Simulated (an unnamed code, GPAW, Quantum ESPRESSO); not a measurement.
# Photoemission of O bridging a bond of graphene in every 14 sites, part 3 of 9

Wanted: the XPS lines and the band structure of O bridging a bond of graphene in every 14 sites.

unnamed code, Quantum ESPRESSO 7.5 and GPAW 26.7.0; DFT, PBE, plane-wave PAW, default files, scalar-relativistic (the session's first sound run).

So far, work function, upper face (eV): step 2 (the plain sheet) 4.25; step 3 (relaxation) 5.29.

### Step 4. Bands, DOS and potential

The main run: bands along the zone's path, the projected DOS and the planar potential. The cell holds 7 small cells, so the bands are unfolded.

The input, input.yaml:

```yaml
crystal:
  lattice:
    - [6.1675, 2.1364846711, 0.0]
    - [-4.934, 4.2729693423, 0.0]
    - [0.0, 0.0, 15.3198035569]
  atoms:
    - { symbol: O, position: [0.6424784075, 0.927677838, 0.5558790618], spin: 0.3 }
    - { symbol: C, position: [0.1902219179, 0.2393606915, 0.4523799094], spin: 0.3 }
    - { symbol: C, position: [0.6204798342, 0.5231769761, 0.4559900401], spin: 0.3 }
    - { symbol: C, position: [0.9041556062, 0.3784016653, 0.4544660942], spin: 0.3 }
    - { symbol: C, position: [0.8132977477, 0.7576346737, 0.4580724739], spin: 0.3 }
    - { symbol: C, position: [0.0947851763, 0.6158842708, 0.4523961096] }
    - { symbol: C, position: [0.3808474455, 0.4768376876, 0.4544737352] }
    - { symbol: C, position: [0.3280225695, 0.6603912493, 0.4567994619], spin: 0.3 }
    - { symbol: C, position: [0.238384721, 0.0480729176, 0.4540329962] }
    - { symbol: C, position: [0.0466179428, 0.8071642952, 0.4540586608], spin: 0.3 }
    - { symbol: C, position: [0.9569701699, 0.1948303951, 0.4567889234], spin: 0.3 }
    - { symbol: C, position: [0.664487377, 0.3320425642, 0.455973838] }
    - { symbol: C, position: [0.7674992757, 0.9526278196, 0.4738558324], spin: 0.3 }
    - { symbol: C, position: [0.4717039632, 0.0975876095, 0.4580221735], spin: 0.3 }
    - { symbol: C, position: [0.5174861395, 0.9025940674, 0.4738347505], spin: 0.3 }
magnetization:
  spin_polarized: true
kpoints:
  mp_grid: { grid: [12, 12, 1] }
scf:
  occupations: { method: fermi_dirac, width: 0.03 }
  n_extra_bands: 13
hamiltonian:
  xc: pbe
  pseudopotentials: { kind: paw }
output:
  forces: true
  write_potential: true
  volumetric_format: []
  efg: { contact_densities: true }
  dos:
    projected: true
    de: 0.05
    e_range: [-30, 12]
    method: { smearing: { sigma: 0.15, scheme: gaussian } }
  eigenstates:
    kpoints:
      - [0.33333333, 0.33333333, 0.0]
      - [0.25, 0.3125, 0.0]
      - [0.16666667, 0.29166667, 0.0]
      - [0.08333333, 0.27083333, 0.0]
      - [0.0, 0.25, 0.0]
      - [-0.08333333, 0.22916667, 0.0]
      # [... 30 more points ...]
      - [0.375, 0.125, 0.0]
      - [0.35416667, 0.22916667, 0.0]
    e_range: [-10.0, 5.0]
    unfold: { supercell_matrix: [[3, 1, 0], [-1, 2, 0], [0, 0, 1]] }
efield:
  axis: 3
  dipole_correction: true
```

On the command line:

```sh
dft run input.yaml --threads 8 --pin off --max-ram 22528MiB --backend cpu --events-out ev --progress --plain --runs-dir out
```

Numbers of over 12 decimals in the logs are rounded to 6 here.

Log:

```text
[...]
Crystal: 15 atoms, lattice volume = 565.223 Å³
Basis set: ecut = 420 eV, 10995 PW (Γ), exchange–correlation on 90×90×216 points (8 copies of the dense FFT grid, shifted against one another)
Bands: 44, of which v1, the nominal top of the filled ones, is band 31 counted from 1 (30 counted from 0)
Symmetry: 1 space group operations
k-points: 74 of 144 (time reversal used)
[...]
Starting moments: Σ|m| = 3.3 μB on 11 of 15 sites
[...]
SCF iter   1: F=—  HF=-4084.417672 eV  |F-HF|=—  |Δ(HF+E_count)|=         —  Δρ=3.67e-2 (↑2.86e-2 ↓3.67e-2)  dr2=1.92e1  dr2_m=4.48e-1  M=0.044 μB ∫|m|=0.375 μB  β_m=0.30  ethr=3.10e-3  p=0.000 e·Å  D=2.57e-7 V/Å  ΔV_dip=-0.00 eV  dr2_dipole=2.21e-2  V_vac-E_F(+/−)=8.41/8.41 eV  ⟨swp⟩=16.9  Hψ=50888  notcnv=0  defer=80
[...]
SCF iter  19: F=-4077.208917 eV  HF=-4077.208917 eV  |F-HF|=2.73e-11  |Δ(HF+E_count)|=  9.73e-11  Δρ=7.34e-8 (↑7.16e-8 ↓7.34e-8)  dr2=4.37e-12  dr2_m=2.57e-11  M=-0.000 μB ∫|m|=0.000 μB  ethr=1.00e-12  p=-0.174 e·Å  D=-5.57e-2 V/Å  ΔV_dip=0.85 eV  dr2_dipole=1.78e-15  V_vac-E_F(+/−)=5.27/4.42 eV  ⟨swp⟩=6.0  Hψ=29689  notcnv=0
SCF 1 converged in 19 iterations: F = -4077.208917 eV  dr2 = 4.37e-12
[...]
this state was not tested for a lower state beside it, because the mixer in use, unlike msr1, does not test its closes by its own steps (another_mixer; see scf.mixing.algorithm and scf.lower_state_search)
[...]
efield: sawtooth ramp at fractional position 0.9541 (kept from the solve that this one continues, or follows in the run), width 0.1000; the density the first Hamiltonian is built on has a dipole p = -0.174 e·Å; the dipole correction subtracts the counter field D = -5.57e-2 V/Å, which shifts the + side's vacuum level by +0.85 eV against the − side's; the planar-averaged density in the ramp window peaks in size at 4.6e-7 e/Å³
SCF converged after 19 iterations
Magnetization: -0.0000 μB (31.0000 up, 31.0000 down)
Absolute magnetization: 0.0000 μB (∫|ρ↑−ρ↓|, with the PAW one-centre terms)
[...]
Per-site moments (μB) at R_I (Å): [(-4.14518102243336e-7, 0.603226), (-2.0015032067161642e-7, 0.578147), (-6.690527418494004e-8, 0.582959), (-1.3095671693507808e-7, 0.578793), (-2.453574859319201e-7, 0.573832), (1.1211611820165624e-7, 0.578128), (3.3264910858331607e-7, 0.578765), (-8.077039891144101e-7, 0.578128), (-5.563839662093861e-9, 0.573835), (3.1488077066218374e-7, 0.573832), (5.218797062109508e-7, 0.578147), (2.9341055509572555e-8, 0.582959), (8.888041791907497e-8, 0.603226), (-3.0395730676323105e-7, 0.573835), (2.0711605107843278e-7, 0.603241)]
Free energy (F): -4077.208917 eV
[...]
Internal energy: -4077.207735 eV  (E = F + TS)
E sigma→0 (E₀):  -4077.208326 eV
Entropy (-TS):   -0.001182 eV (-0.079 meV/atom)
Fermi energy:    -2.169758 eV
Dipole field:    D = -0.055746 V/Å  (p = -0.174130 e·Å, saw-weighted, corrected)
Work function:   Φ+ = 5.2740 eV   Φ− = 4.4200 eV
[...]
--- Forces (eV/Å), atoms counted from 1 ---
  atom   1  O      0.00163196    -0.00090710     0.01225244
  atom   2  C     -0.00470004     0.00339053     0.00147142
  atom   3  C      0.02365188    -0.01607368    -0.00027441
  atom   4  C      0.00481366     0.00085570     0.00064293
  atom   5  C      0.01586460     0.01810405    -0.00006124
  atom   6  C      0.00506536    -0.00798883     0.00009782
  atom   7  C     -0.00754291    -0.00488828    -0.00086874
  atom   8  C     -0.00020375    -0.00426455    -0.00291753
  atom   9  C      0.01565675     0.00904245     0.00542657
  atom  10  C     -0.01657063    -0.00924306     0.00356126
  atom  11  C     -0.00151282     0.00620839    -0.00209695
  atom  12  C     -0.01686618     0.02239517    -0.00118863
  atom  13  C     -0.02459980    -0.01489936    -0.00993646
  atom  14  C     -0.01823892    -0.02091024     0.00167130
  atom  15  C      0.02355082     0.01917881    -0.00776959
  max |Σ_I F_I| component: 1.02e-5 eV/Å
[...]
atom   1  O  V_zz =   -20.901373   η = 0.5090   by run symmetry: allowed
            electrostatic potential = -610.808439 V   contact ρ = 2161.557554 e/Å³   contact ρ_s (e/Å³): all electrons -0.000001, valence -0.000002
  atom   2  C  V_zz =    +2.335005   η = 0.1073   by run symmetry: allowed
[...]
atom   3  C  V_zz =    +2.296998   η = 0.1400   by run symmetry: allowed
[...]
atom   4  C  V_zz =    +2.328546   η = 0.1571   by run symmetry: allowed
[...]
atom   5  C  V_zz =    +2.097458   η = 0.3779   by run symmetry: allowed
[...]
atom   6  C  V_zz =    +2.335092   η = 0.1073   by run symmetry: allowed
[...]
atom   7  C  V_zz =    +2.328881   η = 0.1567   by run symmetry: allowed
[...]
atom   8  C  V_zz =    +2.032752   η = 0.3442   by run symmetry: allowed
[...]
atom   9  C  V_zz =    +2.232148   η = 0.2255   by run symmetry: allowed
[...]
atom  10  C  V_zz =    +2.232124   η = 0.2253   by run symmetry: allowed
[...]
atom  11  C  V_zz =    +2.032975   η = 0.3443   by run symmetry: allowed
[...]
atom  12  C  V_zz =    +2.297046   η = 0.1408   by run symmetry: allowed
[...]
atom  13  C  V_zz =    +3.230230   η = 0.2404   by run symmetry: allowed
[...]
atom  14  C  V_zz =    +2.097841   η = 0.3781   by run symmetry: allowed
[...]
atom  15  C  V_zz =    +3.231217   η = 0.2403   by run symmetry: allowed
[...]
--- Band table (eV; the first three rows and the last of 148) ---
  k-point 0 ↑: bands = [... 27 lower, -5.1256, -4.8953, -4.2575, -4.2160, -0.5377, 1.5313, 1.9381, 1.9522, ... 9 higher]
  k-point 1 ↑: bands = [... 27 lower, -5.1590, -4.9915, -4.2446, -4.1839, -0.5217, 1.4211, 1.5639, 1.8106, ... 9 higher]
  k-point 2 ↑: bands = [... 27 lower, -5.2071, -4.8420, -4.2225, -4.1035, -0.4809, 0.8301, 1.5150, 1.6582, ... 9 higher]
  k-point 73 ↓: bands = [... 27 lower, -4.5425, -4.5236, -3.6338, -3.2962, -1.1462, -0.4616, 0.7150, 2.1355, ... 9 higher]
```

It took 47 s on 8 threads of AMD EPYC 9R45, shared host; peak memory 3.3 GiB; 6.1 min of CPU time.

This step gave:

```yaml
free_energy: -4077.2089 eV
energy_at_zero_smearing: -4077.2083 eV
smearing_term_ts: 0.001182 eV
fermi_energy: -2.170 eV
zero_of_energy: valence-band maximum
share_of_occupied_states_in_no_projected_shell: 0.0067 of the occupied states in the window
work_function_upper_face: 5.274 eV
work_function_lower_face: 4.42 eV
```

A(k,E), total, spin up over k along the path and E. Zero: top of the filled bands on the mesh.

Ten even steps from '_' (0.01 eV⁻¹) to '@' (1.36 eV⁻¹), each cell a mean:
```
____..::....______::**##**####==..____......________________
____....____________..::--::..______________________________
__....__________________________________....________________
....__....______________________________..::..____..::::::..
....::..__________________________________..--::::..______..
++==..______________________________________..--------..::++
....________________________________________________::++**::
====..__________________________________________..::------==
....--..____________________________________::====--::..__..
......==::..________..............______..::==::::::::::....
........::______....::--**==............::==::....____....__
____....::..______..==@@@@@@##::..____..--..________________
______..::--..__..==##==::::++**::____::::..________________
________..::--::--##==::::::--==**------..__________________
________..::--++##++::........====##%%--......______________
____________--@@##--..________::++++==**--::::......________
______....::##++**==::......::--**++----****++++--..________
________..======--==++++==++++++----::....::--==++--..______
..______--==----......::==--::....--::..____......++::____..
______..++----..__________________..--..__________..++______
____..++--==::______________________--::____________..==____
____++::==--__________________________==______________--::__
```
Columns: k along the path (Å⁻¹) from 0 to 4.02; rows upwards: E (eV) from -9.67 to 4.20.

A(k,E), total, spin dn over k along the path and E. Zero: top of the filled bands on the mesh.

Ten even steps from '_' (0.01 eV⁻¹) to '@' (1.36 eV⁻¹), each cell a mean:
```
____..::....______::**##**####==..____......________________
____....____________..::--::..______________________________
__....__________________________________....________________
....__....______________________________..::..____..::::::..
....::..__________________________________..--::::..______..
++==..______________________________________..--------..::++
....________________________________________________::++**::
====..__________________________________________..::------==
....--..____________________________________::====--::..__..
......==::..________..............______..::==::::::::::....
........::______....::--**==............::==::....____....__
____....::..______..==@@@@@@##::..____..--..________________
______..::--..__..==##==::::++**::____::::..________________
________..::--::--##==::::::--==**------..__________________
________..::--++##++::........====##%%--......______________
____________--@@##--..________::++++==**--::::......________
______....::##++**==::......::--**++----****++++--..________
________..======--==++++==++++++----::....::--==++--..______
..______--==----......::==--::....--::..____......++::____..
______..++----..__________________..--..__________..++______
____..++--==::______________________--::____________..==____
____++::==--__________________________==______________--::__
```
Columns: k along the path (Å⁻¹) from 0 to 4.02; rows upwards: E (eV) from -9.67 to 4.20.

Peaks of A(k,E) at the labelled points: for each region the eleven nearest the zero at most, each over 6 % of that point's highest, less those above the energy where the solved bands run out; weight and spread sum the levels within three half widths or 0.3 eV, so near peaks share levels. Peaks of the spectral function:

```csv
point,weight on,E (eV),A (1/eV),weight near the peak,rms spread of levels (eV)
K,total,-7.49,0.432,0.33,0.16
K,total,-5.65,0.179,0.188,0.361
K,total,-5.07,0.338,0.317,0.295
K,total,-2.79,0.222,0.154,0.174
K,total,-1.95,0.663,0.44,0.084
K,total,-0.57,2.032,1.235,0
K,total,0.87,2.453,1.497,0
K,total,1.83,0.815,0.438,0
K,total,3.77,0.22,0.121,0
Γ,total,-7.23,2.138,1.923,0.176
Γ,total,-6.07,0.307,0.105,0
Γ,total,-4.57,0.839,0.451,0
Γ,total,-3.81,0.654,0.253,0.069
Γ,total,-2.75,3.986,3.248,0.115
Γ,total,1.67,0.421,0.23,0
Γ,total,3.73,3.227,2,0.074
M,total,-9.31,0.179,0.129,0.13
M,total,-7.09,0.799,0.419,0.165
M,total,-6.49,2.642,1.75,0.108
M,total,-5.41,0.567,0.371,0.206
M,total,-4.03,0.488,0.301,0.12
M,total,-2.33,0.671,0.349,0.008
M,total,-1.41,1.768,1.504,0.164
M,total,1.05,1.99,1.23,0
M,total,2.91,0.197,0.095,0
```

The DOS has structure finer than the step of the table below, so its rows give means over 1 eV, whole bins alone (the curve runs from -24.8 to 6.46 eV). Peaks (eV: height): total -22.8: 6.97, -6.0: 8.35, -2.0: 6.49, 5.9: 8.57; C 2p -6.8: 6.10, -6.0: 7.10, -4.5: 5.18, -2.0: 3.46; O 2p -22.8: 0.444, -6.1: 0.963, -2.1: 2.91; C 2s -22.8: 1.88, -18.6: 3.18, -16.9: 2.58, -16.0: 2.19; O 2s -22.8: 3.07.

The DOS by E, zero at the top of the filled bands on the mesh; means over each step; values in states/eV/cell:

```csv
E (eV),total,C 2p,O 2p,C 2s,O 2s
-24,0,0,0,0,0
-23,2.00,0.436,0.127,0.538,0.879
-22,0.00249,5.5e-4,1.6e-4,6.7e-4,0.00110
-21,0,0,0,0,0
-20,0,0,0,0,0
-19,1.53,0.225,0.00173,1.25,0.0301
-18,1.78,0.461,0.00234,1.27,0.0189
-17,2.47,0.856,0.00698,1.51,0.0598
-16,2.31,0.936,0.00972,1.27,0.0543
-15,2.11,0.931,0.00909,1.11,0.0345
-14,2.69,1.20,0.0303,1.31,0.120
-13,2.02,1.18,0.0310,0.726,0.0649
-12,2.82,1.77,0.0606,0.875,0.0867
-11,2.37,1.50,0.0786,0.701,0.0664
-10,2.69,1.98,0.106,0.529,0.0472
-9,2.88,2.20,0.161,0.448,0.0516
-8,3.53,2.77,0.275,0.406,0.0509
-7,5.94,5.00,0.480,0.307,0.0632
-6,6.52,5.60,0.575,0.203,0.0587
-5,4.99,4.38,0.418,0.109,0.0371
-4,3.84,3.52,0.228,0.0510,0.0162
-3,3.58,3.11,0.421,0.0251,0.00984
-2,4.19,2.71,1.41,0.0431,4.6e-4
-1,1.44,1.30,0.125,0.00564,3.6e-4
0,0.486,0.433,0.0432,0.00401,9.2e-4
1,1.27,1.13,0.0978,0.0142,0.00714
2,1.94,1.75,0.103,0.0187,0.0106
3,2.10,1.90,0.102,0.00807,0.00327
4,3.25,1.80,0.110,0.0194,0.0113
5,3.96,0.927,0.0432,0.0159,0.0135
```

Sums over each group's atoms; a table of it gives point samples, which can step over narrow peaks. Table of DOS of the group by E, zero at the top of the filled bands on the mesh; 7 of 8 lines; values in states/eV:

```csv
E (eV),next shell: C 2p,centre: C 2p,centre: O 2p,far: C 2p,next shell: C 2s,centre: C 2s,centre: O 2s
-20,0,0,0,0,0,0,0
-18,0.361,0.165,0.00234,0.0396,1.11,0.227,0.0294
-16,1.01,0.424,0.0149,0.0952,1.33,0.589,0.121
-14,0.983,0.507,0.0440,0.0909,1.02,0.574,0.170
-12,1.04,0.445,0.0477,0.112,0.509,0.229,0.0716
-10,1.33,0.641,0.110,0.152,0.359,0.153,0.0556
-8,1.66,0.825,0.270,0.176,0.245,0.106,0.0504
-6,4.46,1.79,0.699,0.475,0.140,0.0776,0.0617
-4,2.44,0.797,0.195,0.244,0.0294,0.0186,0.0107
-2,2.26,0.964,2.43,0.206,0.0374,0.0290,2.9e-4
0,0.208,0.0723,0.0302,0.00281,5.7e-4,0.00206,6.6e-4
2,1.03,0.322,0.0717,0.146,0.00295,0.0112,0.00789
4,1.39,0.423,0.127,0.110,0.00742,0.0121,0.0104
6,1.27,0.903,0.287,0.229,0.0317,0.0436,0.0512
```

This run's widths, added to any smearing of the DOS itself: Gaussian 0.6 eV, Lorentzian 0.1 eV plus 0.05 an eV of depth. The intensity by binding energy, zero at the top of the filled bands on the mesh; values in % of the maximum within 13 eV:

```csv
binding energy (eV),21.2 eV,150 eV,1486.7 eV,2150 eV,5950 eV
-1,1.22,1.50,1.19,1.14,1.08
0,6.66,5.94,2.45,2.16,1.80
1,26.3,21.9,5.72,4.51,2.99
2,67.9,94.7,23.1,17.4,9.66
3,59.1,52.7,16.0,13.2,9.75
4,63.8,48.7,19.5,17.2,14.6
5,77.6,65.0,32.1,29.4,26.2
6,96.8,85.4,48.5,45.0,41.2
7,85.7,81.0,57.4,54.6,51.5
8,52.9,59.3,58.6,57.1,55.3
9,41.4,51.8,62.9,61.9,60.9
10,34.0,49.3,68.8,68.2,67.4
11,19.1,51.8,85.1,84.9,84.6
12,-,57.2,100.0,100.0,100.0
13,-,52.6,97.7,97.8,97.9
14,-,65.4,131,132,132
15,-,59.8,120,120,119
16,-,62.5,127,128,127
17,-,63.3,132,132,132
18,-,55.9,119,119,119
19,-,40.8,89.3,89.5,89.1
20,-,13.4,30.2,30.4,30.8
21,-,10.7,26.3,26.9,28.1
22,-,24.2,64.5,66.5,71.2
23,-,50.3,137,142,152
24,-,16.2,43.5,44.9,48.2
```

(Continued in part 4 of 9.)

[Logs are printed without paths, hosts, clocks, repeated set-up lines and the standing remarks that a program may print on its own settings, such as how far it seeks lower states.]

[Hosts, paths, dates, database ids (printed as entryN), source tags and the programs' standing remarks are cut or masked in the printed files.]

[Maps of the electrostatic potential energy from the unnamed code leave out the sawtooth potential of an applied field or a dipole correction, so their vacuum need not be flat; work functions include it.]
